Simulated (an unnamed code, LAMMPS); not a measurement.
# Liquid 1,4-dioxane at 320 K (126 atoms): a short ab initio trajectory, part 2 of 2

Aim: follow liquid 1,4-dioxane at 320 K (126 atoms) for a short time with forces from DFT, then look at structure and electrons in the last frame.

unnamed code; Kohn-Sham DFT, PBE+D4, PAW (set soft_2), plane waves.

The cell: 36 C, 18 O and 72 H. The network of contacts between molecules at the start is that of the classical potential that made the cell. The density was typed from a rule of thumb and may lie off the real one at this temperature. Only the Γ point is sampled, in a cell whose shortest periodic width is 11 Å.

So far. Step 3 (Single point at the start): The r.m.s. force component of 0.95 eV/Å and the pressure of 1.4 GPa set the starting point.

### Step 4. Dynamics at 320 K

A Langevin thermostat couples each atom to a heat bath, at the price of damped dynamics. The time step is 0.5 fs, short enough for the stretching of bonds to hydrogen.

Contents of input.yaml:

```yaml
crystal:
  lattice:
    - [10.85309, 0.0, 0.0]
    - [0.0, 10.85309, 0.0]
    - [0.0, 0.0, 10.85309]
  atoms:
    [... the 126 atom lines of step 3 ...]
kpoints:
  mp_grid: { grid: [1, 1, 1] }
hamiltonian:
  xc: pbe
  dispersion: d4
scf:
  occupations: { method: fixed }
output:
  forces: true
  stress: true
md:
  timestep: 0.5
  n_steps: 532
  ensemble: nvt_langevin
  temperature: 320
  initial_velocities: maxwell_boltzmann
  seed: 2156
```

On the command line:

```
$ dft run input.yaml --threads 4 --pin off --max-ram 8192MiB --backend cpu --events-out ev --progress --plain --runs-dir out
```

Numbers of over 12 decimals in the logs are rounded to 6 here.

The program printed:

```text
Warning: md: disabling space-group detection — thermal motion breaks the input geometry's symmetry, so no spatial operation reduces the k-mesh or symmetrises the density; time reversal is kept, so that k and −k are solved as one point where they differ and the mesh holds both, and exact exchange and, on two spinor components, a DFT+U term hold to it where the run has them: [...]
Warning: output.stress: scf.convergence.dr2_threshold = 1e-7 eV (the SCF's general default) is looser than the 1.08e-8 eV advised for a printed stress (1e-10 eV for each atom of the cell: 126, of which 108 are counted). What an SCF threshold leaves in a stress goes as its square root, and in the free energy as the threshold itself, and one threshold admits the most on a small cell: [...]
Engine: dft, aarch64-unknown-linux-gnu
Pseudopotentials: kind: paw
Pseudopotential: C, paw, valence charge 4, recommended cutoff 420 eV (normal), C.paw
Pseudopotential: O, paw, valence charge 6, recommended cutoff 420 eV (normal), O.paw
Pseudopotential: H, paw, valence charge 1, recommended cutoff 420 eV (normal), H.paw
[... 5 lines on functional and potentials left out ...]
Crystal: 126 atoms, lattice volume = 1278.381 Å³
Basis set: ecut = 420 eV, 24885 PW (Γ), exchange–correlation on 150×150×150 points (8 copies of the dense FFT grid, shifted against one another)
Bands: 288, of which v1, the nominal top of the filled ones, is band 162 counted from 1 (161 counted from 0)
Symmetry: 1 space group operations
k-points: 1
[... 7 lines on functional and potentials left out ...]
Initial density: superposition of atomic densities (neutral atoms: chi_scale 0, normalization atom), corrected by the library's trained network
Initial wavefunctions: pseudopotential atomic-orbital guess
Functional: x = pbe(κ = 0.804, μ = 0.219515), c = pbe(β = 0.066725)
SCF iter   1: F=—  HF=-20384.044746 eV  |F-HF|=—  |Δ(HF+E_count)|=         —  Δρ=8.02e-3  dr2=9.77e-1  ethr=1.77e-3  ⟨swp⟩=5.0  Hψ=900  notcnv=0  defer=124
preconditioner: auto → Resta (q_TF=auto, 2.170 Å⁻¹)  ε∞=2.3  [insulator: Δε(μ)=4.556 eV  Ē_g=16.382 eV  n_scr=250 (ndim 8)  ℏωp=18.6 eV  f_vac=0.257  ε∞_Penn≈2.3]
SCF iter   2: F=—  HF=-20383.852813 eV  |F-HF|=—  |Δ(HF+E_count)|=   1.92e-1  Δρ=4.22e-3  dr2=1.54e-1  ethr=3.02e-4  ⟨swp⟩=2.0  Hψ=392  notcnv=0  defer=124
SCF iter   3: F=—  HF=-20383.854364 eV  |F-HF|=—  |Δ(HF+E_count)|=   1.55e-3  Δρ=1.70e-3  dr2=4.21e-2  ethr=4.75e-5  ⟨swp⟩=2.0  Hψ=316  notcnv=0  defer=44
automatic band count: iteration 3 solves 208 bands in place of 288: the levels show a gap, and the empty bands left out lie too high to hold charge; the band table lists the bands solved (type scf.n_extra_bands for more)
[...]
md step    29: t =    14.50 fs  T =   345.1 K  F+E_penalty+E_count = -20384.18967442 eV  E_kin = 5.620428 eV  P_inst = -0.4864 GPa  (5 SCF iters, 3 dispersion substeps)
md step    34: t =    17.00 fs  T =   329.6 K  F+E_penalty+E_count = -20384.03455557 eV  E_kin = 5.367779 eV  P_inst = -1.4052 GPa  (5 SCF iters, 3 dispersion substeps)
[...]
md step   429: t =   214.50 fs  T =   306.1 K  F+E_penalty+E_count = -20384.32134967 eV  E_kin = 4.984748 eV  P_inst = -1.0165 GPa  (5 SCF iters, 3 dispersion substeps)
md step   434: t =   217.00 fs  T =   305.9 K  F+E_penalty+E_count = -20384.36022912 eV  E_kin = 4.982820 eV  P_inst = -0.7629 GPa  (5 SCF iters, 3 dispersion substeps)
md step   439: t =   219.50 fs  T =   291.1 K  F+E_penalty+E_count = -20384.32977938 eV  E_kin = 4.741261 eV  P_inst = -0.7980 GPa  (5 SCF iters, 3 dispersion substeps)
md step   440: t =   220.00 fs  T =   300.5 K  F+E_penalty+E_count = -20384.44964422 eV  E_kin = 4.894699 eV  P_inst = -0.7687 GPa  (8 SCF iters, 3 dispersion substeps)
[...]
Step cancelled. What follows is not a result of the run: it is the report of the last solve that finished, which converged after 8 SCF iterations.
Free energy (F): -20384.449644 eV
Harris-Foulkes:  -20384.449644 eV  (|F-HF|=6.92e-9)
Internal energy: -20384.449644 eV  (E = F + TS)
E sigma→0 (E₀):  -20384.449644 eV
Fermi energy:    -0.469792 eV
--- Per-component energies (eV) ---
  E_band       = -2575.740821
  E_kinetic    = 7412.154594
  E_local      = -25109.876664  (includes V_loc(G=0)·N_el)
  E_nonlocal   = 1953.942978
  E_hartree    = 9378.250403
  E_xc         = -3692.317268
  E_vxc        = -4653.340601  (∫ρ·V_xc dr)
  E_paw        = -6459.880711  (= ΣΔE_a)
  E_vpaw       = -935.067526  (= ΣTr[D̂ρ^β])
  E_aug_tail   = -0.054050  (compensation charges beyond the density's cutoff)
  E_ewald      = -3861.200929
  E_disp       = -5.467998  (pairwise vdW)
  E_smearing   = -0.000000  (= −TS)
  E_closure    = -0.000000  (closes the sum)
  Σ components = -20384.449644   (vs F -20384.449644, Δ=0.00e0)
--- Forces (eV/Å), atoms counted from 1 ---
  atom   1  C     -0.74366153     2.72948655     0.45517814
  atom   2  C     -0.78018361    -0.04184584     0.24756232
  atom   3  O      0.26293371    -1.50513509     0.93643872
  atom   4  C      2.43946732    -0.13896021     1.73863809
  atom   5  C     -2.93626339    -0.44371179    -2.81491401
  atom   6  O      1.19211776    -0.01404902     0.62229627
  atom   7  H      0.01498907    -1.11135805    -0.85372185
  atom   8  H     -0.03681207    -0.15358489    -0.21067562
[...]
atom  13  H      0.29105227     0.56220192     0.71274474
  atom  14  H      1.27483694     0.01339199     0.13145145
[...]
atom 125  H      0.27080124    -0.08545862    -0.12348104
  atom 126  H     -0.06147558     0.63684756     0.38373264
  max |Σ_I F_I| component: 1.61e-4 eV/Å
--- Stress (GPa, compression-positive) ---
       -0.898802       0.615825      -0.202606
        0.615825      -1.942450      -0.808359
       -0.202607      -0.808358      -0.691662
  P = ⅓ Tr σ = -1.1776 GPa (-11.776 kbar)
End of that report.
Error: SIGTERM received: cancelled by the caller after 1 completed SCF iterations
```

It took 56 min on 4 threads of Arm Neoverse V1, shared host; peak memory 1.3 GiB.

The walk was cut short by its limit. What follows describes the steps that were made.

Rows from the run:

| time (fs) | T (K) | potential (meV/atom) |
| --- | --- | --- |
| 0.0 | 317 | 0.0 |
| 14.5 | 345 | -2.6 |
| 29.5 | 373 | -6.5 |
| 44.0 | 352 | -7.3 |
| 58.5 | 336 | -6.3 |
| 73.5 | 318 | -5.2 |
| 88.0 | 328 | -7.1 |
| 102.5 | 304 | -2.3 |
| 117.5 | 357 | -9.2 |
| 132.0 | 334 | -4.8 |
| 146.5 | 361 | -10.8 |
| 161.5 | 355 | -6.6 |
| 176.0 | 344 | -3.7 |
| 190.5 | 337 | -5.7 |
| 205.5 | 335 | -7.1 |
| 220.0 | 301 | -4.7 |

Mean square displacement from the first frame to the last: C 0.36 Å², O 0.43 Å², H 0.69 Å².

Mean square displacement against time lag:

| time lag (fs) | C (Å²) | H (Å²) | O (Å²) |
| --- | --- | --- | --- |
| 0.5 | 1.7e-5 | 2.0e-4 | 1.4e-5 |
| 5.0 | 0.00158 | 0.0158 | 0.00134 |
| 9.5 | 0.00475 | 0.0353 | 0.00440 |
| 14.0 | 0.00835 | 0.0511 | 0.00841 |
| 18.5 | 0.0115 | 0.0564 | 0.0128 |
| 23.0 | 0.0143 | 0.0557 | 0.0173 |
| 27.5 | 0.0176 | 0.0682 | 0.0223 |
| 32.0 | 0.0216 | 0.0847 | 0.0280 |
| 37.0 | 0.0271 | 0.104 | 0.0351 |
| 41.5 | 0.0326 | 0.114 | 0.0419 |
| 46.0 | 0.0382 | 0.118 | 0.0490 |
| 50.5 | 0.0439 | 0.129 | 0.0562 |
| 55.0 | 0.0495 | 0.141 | 0.0634 |
| 59.5 | 0.0551 | 0.156 | 0.0708 |
| 64.0 | 0.0608 | 0.168 | 0.0783 |
| 68.5 | 0.0667 | 0.174 | 0.0859 |
| 73.5 | 0.0741 | 0.186 | 0.0947 |
| 78.0 | 0.0814 | 0.198 | 0.103 |
| 82.5 | 0.0891 | 0.213 | 0.111 |
| 87.0 | 0.0968 | 0.227 | 0.120 |
| 91.5 | 0.105 | 0.238 | 0.129 |
| 96.0 | 0.113 | 0.251 | 0.139 |
| 100.5 | 0.121 | 0.264 | 0.149 |
| 105.0 | 0.130 | 0.277 | 0.159 |
| 110.0 | 0.139 | 0.291 | 0.170 |

The drift taken off is the plain mean over atoms, not the centre of mass, so with hydrogen in the cell the heavy atoms' values at short lags are too large.

Over the second half of 220 fs the temperature averages 330 K with swings of 20 K r.m.s. From first frame to last H has the largest mean square displacement, 0.69 Å² at the end; the farthest move is 1.71 Å. The run spans 0.22 ps, too short for its means to be equilibrium values.

### Step 5. Structure statistics late in the run

The g(r) is a mean over the second half; what follows it is taken at the last frame.

Bonds before and after, by the cutoffs listed below:

| pair | bonds before | bonds after | mean before (Å) | mean after (Å) | spread before (Å) | spread after (Å) |
| --- | --- | --- | --- | --- | --- | --- |
| H-C | 72 | 72 | 1.094 | 1.109 | 0.032 | 0.033 |
| C-C | 18 | 18 | 1.520 | 1.535 | 0.034 | 0.038 |
| C-O | 36 | 36 | 1.435 | 1.439 | 0.032 | 0.040 |

Density 1.03 g/cm³, 10.15 Å³ an atom.

Mean of 14 frames. g(r), total and by pair (bins of 0.2 Å):

| r (Å) | total | H-H | H-C | H-O | C-C | C-O | O-O |
| --- | --- | --- | --- | --- | --- | --- | --- |
| 1.00 | 1.69 | 0.00 | 5.15 | 0.00 | 0.00 | 0.00 | 0.00 |
| 1.20 | 2.09 | 0.00 | 6.39 | 0.00 | 0.00 | 0.00 | 0.00 |
| 1.40 | 1.19 | 0.00 | 0.00 | 0.00 | 1.53 | 13.06 | 0.00 |
| 1.60 | 0.48 | 0.18 | 0.00 | 0.00 | 4.53 | 0.60 | 0.00 |
| 1.80 | 0.66 | 1.99 | 0.00 | 0.03 | 0.00 | 0.00 | 0.00 |
| 2.00 | 1.00 | 0.21 | 0.50 | 4.69 | 0.00 | 0.00 | 0.00 |
| 2.20 | 1.28 | 0.40 | 2.45 | 2.00 | 0.21 | 0.01 | 0.00 |
| 2.40 | 1.04 | 1.37 | 0.11 | 0.33 | 2.26 | 3.90 | 0.00 |
| 2.60 | 0.97 | 1.51 | 0.47 | 1.17 | 0.85 | 0.80 | 0.16 |
| 2.80 | 0.87 | 0.83 | 0.73 | 1.46 | 1.03 | 0.00 | 1.99 |
| 3.00 | 0.75 | 0.91 | 0.88 | 0.82 | 0.05 | 0.04 | 1.28 |
| 3.20 | 0.80 | 0.78 | 1.27 | 0.64 | 0.00 | 0.28 | 0.09 |
| 3.40 | 0.95 | 0.83 | 0.98 | 1.77 | 0.12 | 0.67 | 0.02 |
| 3.60 | 0.88 | 1.09 | 0.96 | 0.67 | 0.42 | 0.72 | 0.30 |
| 3.80 | 1.00 | 1.06 | 1.25 | 0.70 | 0.72 | 0.74 | 0.70 |
| 4.00 | 0.91 | 1.23 | 0.85 | 0.69 | 0.66 | 0.57 | 0.82 |
| 4.20 | 0.89 | 1.02 | 0.86 | 0.74 | 0.87 | 0.83 | 0.65 |
| 4.40 | 0.93 | 0.96 | 0.93 | 0.81 | 1.10 | 0.77 | 1.30 |
| 4.60 | 1.00 | 0.96 | 1.04 | 0.94 | 1.33 | 0.65 | 1.42 |
| 4.80 | 1.06 | 1.12 | 1.02 | 0.93 | 1.09 | 1.03 | 1.29 |
| 5.00 | 1.02 | 1.00 | 0.98 | 0.98 | 1.30 | 1.05 | 1.39 |
| 5.20 | 1.02 | 1.00 | 1.01 | 1.01 | 1.10 | 1.02 | 1.47 |

Bonds by pair of elements; cutoffs follow the first minimum of g(r), held within bounds set by covalent radii, and pairs that aren't listed don't count as bonded:

| pair A-B | cutoff (Å) | bonds | mean length (Å) | spread (Å) | shortest (Å) | B about A | A about B |
| --- | --- | --- | --- | --- | --- | --- | --- |
| H-C | 1.34 | 72 | 1.11 | 0.033 | 1.04 | 1 | 2 |
| C-C | 1.85 | 18 | 1.53 | 0.038 | 1.47 | 1 | 1 |
| C-O | 1.73 | 36 | 1.44 | 0.04 | 1.36 | 1 | 2 |

How many atoms have how many bonded neighbours:

| element | mean | 1 | 2 | 4 |
| --- | --- | --- | --- | --- |
| C | 4 | 0 | 0 | 36 |
| H | 1 | 72 | 0 | 0 |
| O | 2 | 0 | 18 | 0 |

Bond angles (no mean is given where the spread exceeds 20°):

| angle | count | mean (°) | spread (°) |
| --- | --- | --- | --- |
| H-C-O | 72 | 108 | 4.4 |
| C-C-H | 72 | 110 | 4 |
| H-C-H | 36 | 108 | 4.7 |
| C-C-O | 36 | 112 | 3.5 |
| C-O-C | 18 | 113 | 3.1 |

Rings of the network by King's shortest-path rule, up to 12 atoms, one path for each pair of neighbours; H, halogens, alkali and alkaline-earth atoms are left out, and the last column divides by all other atoms, bonded or not:

| ring size (atoms) | rings | per network atom |
| --- | --- | --- |
| 6 | 9 | 0.167 |

For some of the pairs, g(r) has its first main peak near 1.8 Å (H-H), 1.1 Å (H-C), 2.1 Å (H-O), 1.5 Å (C-C), 1.4 Å (C-O) and 2.9 Å (O-O). By these cutoffs all C atoms have 4, all H atoms have 1 and all O atoms have 2 bonded neighbours. The H-C-O angle averages 108° with a spread of 4°. All rings counted have 6 atoms.

### Step 6. Summary of results

```yaml
mean_temperature_second_half: 330.4 K
temperature_swing_second_half: 20.35 K
mean_pressure_second_half: -0.0914 GPa
wall_time_of_the_2_dft_runs: 56 min
```

What this shows: Over the second half of 220 fs the temperature averages 330 K with swings of 20 K r.m.s. The run spans 0.22 ps, too short for its means to be equilibrium values. By these cutoffs all C atoms have 4, all H atoms have 1 and all O atoms have 2 bonded neighbours.

What to keep in mind: The force components of 0.95 eV/Å r.m.s. reflect the temperature of the frame as well as the gap between the generating potential and DFT, above all in bond lengths inside molecules. The network of contacts between molecules at the start is that of the classical potential that made the cell; DFT moved the atoms only locally, and no bond changed. The pressure of a single frame lacks the kinetic term.

[Logs are printed without paths, hosts, clocks, repeated set-up lines and the standing remarks that a program may print on its own settings, such as how far it seeks lower states.]

[Hosts, paths, dates, database ids (printed as entryN), source tags and the programs' standing remarks are cut or masked in the printed files.]
